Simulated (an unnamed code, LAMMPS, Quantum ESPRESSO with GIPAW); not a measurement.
# What 11B NMR sees in a model amorphous boron-doped silica

The model is an amorphous boron-doped silica of 38 atoms, Si11B2O25, relaxed by DFT.

```tsv
atom	surroundings	further	mean bond (Å)	bridge angle (°)
B12	B[3]	next 3 Si	1.371	143
B13	B[3]	next 3 Si	1.373	146
```

**Question.** What NMR parameters does DFT with PBE give for these sites (GIPAW shieldings, PAW field gradients)?

Shifts follow from reference lines fitted to measured solids with this functional and these files. 11B: δ = (94.1 − σ) / 0.982, zero at BF3·OEt2, fitted to 4 measured sites in BN, Ca(BH4)2, CaB2Si2O8 and Na2Al2B2O7, with a scatter of 0.19 ppm (standard error over the points kept). Those crystals were relaxed in atoms and cell by the unnamed code on the PAW set used for this model (soft_1). The σ that goes into the line is σ_iso plus the shape term of a spherical sample, 6.9 ppm here. NaBH4 (an ordered model of a disordered phase, 8 ppm off the line) was left out of the boron fit.

σ_iso holds no macroscopic shape term. C_Q is for 11B.

```tsv
atom	σ_iso (ppm)	span (ppm)	δ_iso (ppm)	C_Q (MHz)	η_Q
B12	77.1	13.3	10.3	2.41	0.22
B13	77.1	11.6	10.2	2.53	0.08
```

A cell this small, quenched at 10 K/ps, samples local units but gives no reliable shares of them. Strain and the lack of motion tend to raise the couplings of tetrahedral and modifier sites above measured ones. The response used a single k-point, (¼, ¼, ¼). In tests on three oxide cells of about 25 atoms that left errors of 1 to 3.5 ppm on Si and Al, under 1 ppm on B, Li and H and 5 to 12 ppm on O (r.m.s., against a shifted 2×2×2 mesh); other nuclei were not tested. Spans missed by up to 10 ppm on Si and Al and by tens of ppm on O, so none are given for anions. The reference line of 11B has a scatter of 0.19 ppm.

Measured cost of this study's runs, whether or not they are used above (PBE, Si11B2O25, 38 atoms), on shared hosts:

| program | run | k-mesh | cutoff | hardware | wall time |
| --- | --- | --- | --- | --- | --- |
| unnamed code | SCF and fields at the nuclei | 2×2×2 | 420 eV | 5 threads of Intel Xeon at 2.30GHz | 15 s |

Each time is that of one step. Some steps read the files of earlier runs, which need not all be listed here.

[Logs are printed without paths, hosts, clocks, repeated set-up lines and the standing remarks that a program may print on its own settings, such as how far it seeks lower states.]

[Hosts, paths, dates, database ids (printed as entryN), source tags and the programs' standing remarks are cut or masked in the printed files.]

[Where a shifted k mesh is named, it is that of the shielding runs; field gradients and relaxations by the unnamed code can have run on the unshifted mesh.]

[This study's Quantum ESPRESSO runs used a patched development version (8.0dev).]
